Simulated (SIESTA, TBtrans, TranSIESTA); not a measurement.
# Transport through Zr chain with one bond drawn out by 0.5 Å, part 2 of 2

Aim: the current through Zr chain with one bond drawn out by 0.5 Å as the bias grows, with the potential solved under bias. The current runs along the third cell vector; the first and last atoms are layers of the leads.

SIESTA 5.4.2, TranSIESTA 5.4.2 and TBtrans 5.4.2; LDA, numerical atomic orbitals (DZP), PseudoDojo norm-conserving files converted to PSML; Green functions with half-infinite leads (the session's first sound run).

So far, transmission at the Fermi level: step 4 (transmission at zero bias) 4.12; step 6 (bias -0.3 V) 2.91. Also open channels of the lead: step 4 5.99.

### 8. Transmission and current under bias, bias -0.6 V

This step: LDA, numerical atomic orbitals (DZP), PseudoDojo norm-conserving files converted to PSML; open system by non-equilibrium Green functions (TBtrans 5.4.2).

TBT.fdf reads:

```
TS.Voltage -0.6 eV
%block TBT.k
  1 0 0 0.0
  0 1 0 0.0
  0 0 1 0.0
%endblock TBT.k
%block TBT.Contour.line
  from -2.0125 eV to 2.0125 eV
  delta 0.025 eV
  method mid-rule
%endblock TBT.Contour.line
TBT.T.Bulk true
TBT.DOS.Gf true
TBT.T.Eig 3
TBT.Elecs.Eta 0.0001 eV
TBT.DOS.A true
TBT.Current.Orb true
%include DEV.fdf
```

Started as:

```
OMP_NUM_THREADS=1 mpirun -n 2 tbtrans TBT.fdf > main.tbt-0.6.out
```

Elapsed: 2.6 s, on 2 MPI ranks of Arm Neoverse V1, shared host; peak memory 0.19 GiB.

One spin; bias -0.6 V. Table of transmission by energy, zero at the mean Fermi level:

energy (eV), transmission and a bar from the least value:
```
   -2.000       0.97 
   -1.900       0.98 
   -1.800       0.98 
   -1.700       0.99 
   -1.600       0.99 
   -1.500       1.00 
   -1.400       1.00 
   -1.300       1.00 
   -1.225       2.35 ###############
   -1.200       2.17 #############
   -1.100       1.97 ###########
   -1.000       1.95 ###########
   -0.900       1.94 ###########
   -0.800       2.57 ##################
   -0.700       2.56 ##################
   -0.600       2.59 ##################
   -0.500       2.64 ###################
   -0.400       2.69 ###################
   -0.300       2.73 ####################
   -0.200       2.78 ####################
   -0.100       2.82 #####################
    0.000       2.86 #####################
    0.100       2.90 #####################
    0.200       2.93 ######################
    0.300       3.12 ########################
    0.400       3.41 ###########################
    0.500       3.52 ############################
    0.600       3.61 #############################
    0.700       3.67 ##############################
    0.725       3.67 ##############################
    0.800       3.63 ##############################
    0.900       3.42 ###########################
    1.000       1.88 ##########
    1.100       1.73 #########
    1.200       1.63 #######
    1.300       1.56 #######
    1.400       1.48 ######
    1.500       1.41 #####
    1.600       1.38 #####
    1.700       1.34 ####
    1.800       1.27 ###
    1.900       1.01 
    2.000       0.99
```

The current is -133 μA for both spins, so I/V is 2.86 G0. TBtrans prints one spin, half of that. It rests on the potential of the step before, which overshoots the leads' levels, so it shares that doubt. By hand: Landauer's sum over the window from -0.3 to 0.3 eV: T at five even points is 2.73, 2.80, 2.86, 2.91, 3.12, Simpson's rule gives a mean of 2.87, and I ≈ 77.48 µS × 2.87 × -0.6 V = -133 μA, with sharp Fermi edges.

### 9. Self-consistent junction under bias, bias -0.9 V

This step: LDA, numerical atomic orbitals (DZP), PseudoDojo norm-conserving files converted to PSML; open system by non-equilibrium Green functions (TranSIESTA 5.4.2).

The bias moves on to -0.9 V from the last converged density.

DEV.fdf reads:

```
SystemLabel DEV
NumberOfAtoms 10
NumberOfSpecies 1
%block ChemicalSpeciesLabel
  1 40 Zr
%endblock ChemicalSpeciesLabel
LatticeConstant 1.0 Ang
%block LatticeVectors
  9.000000 0.000000 0.000000
  0.000000 9.000000 0.000000
  0.000000 0.000000 26.500000
%endblock LatticeVectors
AtomicCoordinatesFormat Ang
%block AtomicCoordinatesAndAtomicSpecies
  4.500000 4.500000 1.300000 1
  4.500000 4.500000 3.900000 1
  4.500000 4.500000 6.500000 1
  4.500000 4.500000 9.100000 1
  4.500000 4.500000 11.700000 1
  4.500000 4.500000 14.800000 1
  4.500000 4.500000 17.400000 1
  4.500000 4.500000 20.000000 1
  4.500000 4.500000 22.600000 1
  4.500000 4.500000 25.200000 1
%endblock AtomicCoordinatesAndAtomicSpecies
XC.Functional LDA
XC.Authors PW92
PAO.BasisSize DZP
PAO.EnergyShift 0.01 Ry
PAO.SplitNorm 0.15
Mesh.Cutoff 300 Ry
ElectronicTemperature 300 K
Spin non-polarized
MaxSCFIterations 120
SCF.MustConverge true
SCF.DM.Tolerance 0.002
SCF.H.Tolerance 0.03 eV
TS.SCF.DM.Tolerance 0.0001
TS.SCF.H.Tolerance 3.675e-04 Ry
SCF.Mixer.Method Pulay
SCF.Mixer.Weight 0.1
SCF.Mixer.History 4
WriteMullikenPop 1
%block kgrid.MonkhorstPack
  1 0 0 0.0
  0 1 0 0.0
  0 0 6 0.0
%endblock kgrid.MonkhorstPack
%block TS.Elecs
  Left
  Right
%endblock TS.Elecs
%block TS.Elec.Left
  HS ELEC.TSHS
  DM-init bulk
  chemical-potential Left
  semi-inf-direction -A3
  electrode-position 1
  bulk true
  Eta 0.0001 eV
  Out-of-core true
  tbt.Out-of-core false
%endblock TS.Elec.Left
%block TS.Elec.Right
  HS ELEC.TSHS
  DM-init bulk
  chemical-potential Right
  semi-inf-direction +A3
  electrode-position end -1
  bulk true
  Eta 0.0001 eV
  Out-of-core true
  tbt.Out-of-core false
%endblock TS.Elec.Right
%block TS.ChemPots
  Left
  Right
%endblock TS.ChemPots
%block TS.ChemPot.Left
  mu V/2
  contour.eq
    begin
      C-Left
      T-Left
    end
%endblock TS.ChemPot.Left
%block TS.Contour.C-Left
  part circle
  from -70.0 eV + V/2 to -10 kT + V/2
  points 40
  method g-legendre
%endblock TS.Contour.C-Left
%block TS.Contour.T-Left
  part tail
  from prev to inf
  points 10
  method g-fermi
%endblock TS.Contour.T-Left
%block TS.ChemPot.Right
  mu -V/2
  contour.eq
    begin
      C-Right
      T-Right
    end
%endblock TS.ChemPot.Right
%block TS.Contour.C-Right
  part circle
  from -70.0 eV - V/2 to -10 kT - V/2
  points 40
  method g-legendre
%endblock TS.Contour.C-Right
%block TS.Contour.T-Right
  part tail
  from prev to inf
  points 10
  method g-fermi
%endblock TS.Contour.T-Right
TS.Elecs.Neglect.Principal true
TS.Contours.Eq.Pole 2.5 eV
%block TS.Contours.nEq
  neq
%endblock TS.Contours.nEq
%block TS.Contour.nEq.neq
  part line
  from -|V|/2 - 5 kT to |V|/2 + 5 kT
  delta 0.02 eV
  method mid-rule
%endblock TS.Contour.nEq.neq
SaveElectrostaticPotential true
DM.UseSaveDM true
SolutionMethod transiesta
TS.Voltage -0.9 eV
TS.SCF.dQ.Converge false
TS.Contours.nEq.Eta 0.005 eV
```

Started as:

```
OMP_NUM_THREADS=1 mpirun -n 2 siesta DEV.fdf > main.scf-0.9.out
```

Wall time 23 s (2 MPI ranks); peak memory 0.7 GiB.

The potential energy less that at 0 V, bias -0.9 V oscillates, so the rows of the table below give means over windows of 1 Å about each position, cut where the curve ends. Its maxima inside the range that stand out by 2 % of the span (Å: eV): 8.4: -0.318, 10.3: -0.121, 14.0: 0.0842, 15.8: 0.147, 19.6: 0.483. Its minima: 6.5: -0.501, 9.0: -0.421, 11.7: -0.557, 14.8: -0.0972, 17.3: -0.287.

Electrostatic, mean over the points within 1.5 Å of the atoms' projections. Table of potential energy less that at 0 V, bias -0.9 V by z; means over each step:

z (Å), potential energy less that at 0 V, bias -0.9 V (eV) and a bar from the least value:
```
        0     -0.448 #
        1     -0.444 ##
        2     -0.438 ##
        3     -0.436 ##
        4     -0.441 ##
        5     -0.461 #
        6     -0.493 
        7     -0.482 
        8     -0.360 ####
        9     -0.373 ####
       10     -0.164 ##########
       11     -0.299 ######
       12     -0.460 #
       13     -0.100 ############
       14      0.054 #################
       15     -0.023 ##############
       16      0.112 ###################
       17     -0.180 ##########
       18      0.013 ################
       19      0.420 ############################
       20      0.480 ##############################
       21      0.474 ##############################
       22      0.449 #############################
       23      0.439 #############################
       24      0.439 #############################
       25      0.443 #############################
       26      0.449 #############################
```

The open region is not held to a fixed charge; it ends 0.014 electron under neutrality, which is small. The potential overshoots the leads' levels inside the junction.

### 10. The series together

The series side by side:

```tsv
bias (V)	excess charge of the open region (e)
-0.9	-0.0144
-0.6	-0.0143
-0.3	-0.0139
```

The runs together. Table of potential energy less that at 0 V by z:

```tsv
z (Å)	-0.9 (eV)	-0.6 (eV)	-0.3 (eV)
0.0	-0.450	-0.300	-0.150
0.5	-0.447	-0.298	-0.149
1.0	-0.443	-0.296	-0.148
1.5	-0.440	-0.294	-0.148
2.0	-0.438	-0.293	-0.147
2.5	-0.436	-0.292	-0.147
3.0	-0.436	-0.292	-0.147
3.5	-0.437	-0.292	-0.147
4.0	-0.440	-0.295	-0.148
4.5	-0.447	-0.299	-0.150
5.0	-0.459	-0.306	-0.154
5.5	-0.479	-0.318	-0.160
6.0	-0.494	-0.327	-0.163
6.5	-0.501	-0.330	-0.164
7.0	-0.489	-0.321	-0.160
7.5	-0.434	-0.280	-0.136
8.0	-0.349	-0.225	-0.109
8.5	-0.326	-0.227	-0.114
9.0	-0.419	-0.309	-0.157
9.5	-0.285	-0.210	-0.107
10.0	-0.139	-0.0904	-0.0435
10.5	-0.136	-0.0823	-0.0385
11.0	-0.281	-0.190	-0.0958
11.5	-0.519	-0.383	-0.203
12.0	-0.493	-0.356	-0.186
12.5	-0.269	-0.174	-0.0823
13.0	-0.0886	-0.0479	-0.0166
13.5	0.0255	0.0242	0.0170
14.0	0.0839	0.0398	0.00527
14.5	-0.0252	-0.0971	-0.121
15.0	-0.0656	-0.140	-0.157
15.5	0.112	0.0486	0.00271
16.0	0.137	0.0970	0.0567
16.5	0.0136	-0.00915	-0.0223
17.0	-0.208	-0.228	-0.211
17.5	-0.262	-0.294	-0.283
18.0	0.0155	-0.0388	-0.0747
18.5	0.291	0.200	0.103
19.0	0.437	0.311	0.172
19.5	0.483	0.332	0.174
20.0	0.478	0.327	0.169
20.5	0.481	0.332	0.176
21.0	0.476	0.329	0.174
21.5	0.459	0.315	0.165
22.0	0.448	0.306	0.158
22.5	0.442	0.300	0.154
23.0	0.439	0.297	0.152
23.5	0.438	0.295	0.150
24.0	0.439	0.295	0.149
24.5	0.441	0.296	0.149
25.0	0.443	0.297	0.150
25.5	0.446	0.299	0.150
26.0	0.450	0.300	0.151
```

### 11. Transmission and current under bias, bias -0.9 V

This step: LDA, numerical atomic orbitals (DZP), PseudoDojo norm-conserving files converted to PSML; open system by non-equilibrium Green functions (TBtrans 5.4.2).

Edit TBT.fdf of step 8 so:

```diff
@@ -1,2 +1,2 @@
-TS.Voltage -0.6 eV
+TS.Voltage -0.9 eV
 %block TBT.k
```

Started as:

```
OMP_NUM_THREADS=1 mpirun -n 2 tbtrans TBT.fdf > main.tbt-0.9.out
```

Elapsed: 2.6 s, on 2 MPI ranks; peak memory 0.19 GiB.

One spin; bias -0.9 V. Table of transmission by energy, zero at the mean Fermi level:

energy (eV), transmission and a bar from the least value:
```
   -2.000       0.92 
   -1.900       0.95 
   -1.800       0.97 #
   -1.700       0.98 #
   -1.600       0.99 #
   -1.500       1.00 #
   -1.400       1.00 #
   -1.300       1.00 #
   -1.200       1.00 #
   -1.100       1.28 ####
   -1.000       1.98 ############
   -0.900       1.95 ############
   -0.800       1.92 ###########
   -0.700       1.94 ############
   -0.600       2.52 ##################
   -0.500       2.55 ###################
   -0.400       2.59 ###################
   -0.300       2.63 ###################
   -0.200       2.68 ####################
   -0.100       2.73 #####################
    0.000       2.78 #####################
    0.100       2.83 ######################
    0.200       2.88 ######################
    0.300       2.93 #######################
    0.400       2.97 #######################
    0.500       3.22 ##########################
    0.600       3.39 ############################
    0.700       3.53 ##############################
    0.750       3.56 ##############################
    0.800       3.47 #############################
    0.900       2.12 ##############
    1.000       1.96 ############
    1.100       1.80 ##########
    1.200       1.69 #########
    1.300       1.46 ######
    1.400       1.44 ######
    1.500       1.41 ######
    1.600       1.36 #####
    1.700       1.25 ####
    1.800       0.97 #
    1.900       0.98 #
    2.000       0.99 #
```

The current is -194 μA for both spins, so I/V is 2.78 G0. TBtrans prints one spin, half of that. It rests on the potential of the step before, which overshoots the leads' levels, so it shares that doubt. By hand: Landauer's sum over the window from -0.45 to 0.45 eV: T at five even points is 2.57, 2.67, 2.78, 2.89, 3.07, Simpson's rule gives a mean of 2.79, and I ≈ 77.48 µS × 2.79 × -0.9 V = -194 μA, with sharp Fermi edges.

### 12. The series together

The series side by side:

```tsv
bias (V)	current (A, both spins)
-0.9	-1.94e-4
-0.6	-1.33e-4
-0.3	-6.88e-5
```

The runs together. Transmission against energy, zero at the mean Fermi level:

```tsv
energy (eV)	-0.9	-0.6	-0.3
-2.000	0.919	0.969	0.988
-1.800	0.967	0.983	0.992
-1.600	0.991	0.994	0.996
-1.400	0.999	1.000	1.22
-1.200	0.995	2.17	1.80
-1.000	1.98	1.95	1.89
-0.800	1.92	2.57	2.48
-0.600	2.52	2.59	2.63
-0.400	2.59	2.69	2.75
-0.200	2.68	2.78	2.84
0.000	2.78	2.86	2.91
0.200	2.88	2.93	3.76
0.275	2.92	2.95	3.80
0.400	2.97	3.41	3.78
0.600	3.39	3.61	3.75
0.725	3.56	3.67	3.69
0.750	3.56	3.66	3.67
0.800	3.47	3.63	3.62
1.000	1.96	1.88	3.32
1.200	1.69	1.63	1.66
1.400	1.44	1.48	1.52
1.600	1.36	1.38	1.40
1.800	0.968	1.27	1.33
2.000	0.988	0.989	1.18
```

### 13. Current against voltage

This step: LDA, numerical atomic orbitals (DZP), PseudoDojo norm-conserving files converted to PSML; open system by non-equilibrium Green functions (SIESTA post-processed).

The currents of all voltages are gathered, beside the estimate that a fixed zero-bias T(E) would give.

Table of current through one cell, both spins by bias:

```tsv
bias (V)	self-consistent (μA)	from the zero-bias transmission (μA)
0.000	0	0
-0.300	-68.8	-89.6
-0.600	-133	-177
-0.900	-194	-261
```

### 14. Summary of results

| Quantity | Value |
| --- | --- |
| conductance, first run | 3.88 G₀ |
| current at -0.9 V, first run | -194 μA |

In words: The junction conducts 3.88 G0 at zero bias and carries -194 μA at -0.9 V. The junction passes 74 % of what the lead's channels allow (their thermal mean is 5.23). A band edge or a sharp feature lies within a few thermal energies of the Fermi level, so the conductance differs from T(E_F), and it and the thermopower move with small shifts of the levels. At -0.9 V the self-consistent current is 0.75 times what the zero-bias transmission gives. Under bias the potential overshoots the leads' levels inside the junction. The geometry stands as built, unrelaxed; at zero bias the first case bears forces up to 0.57 eV/Å on atoms away from the electrode layers. No spin polarisation was allowed, although thin structures of Zr can carry moments. A band edge of the lead lies within 0.04 eV of the Fermi level in the case first run, so small shifts move those values. The leads are evenly spaced chains of single atoms, an idealisation: real ones can dimerise or buckle, and some carry moments.

[Logs are printed without paths, hosts, clocks, repeated set-up lines and the standing remarks that a program may print on its own settings, such as how far it seeks lower states.]

[Hosts, paths, dates, database ids (printed as entryN), source tags and the programs' standing remarks are cut or masked in the printed files.]
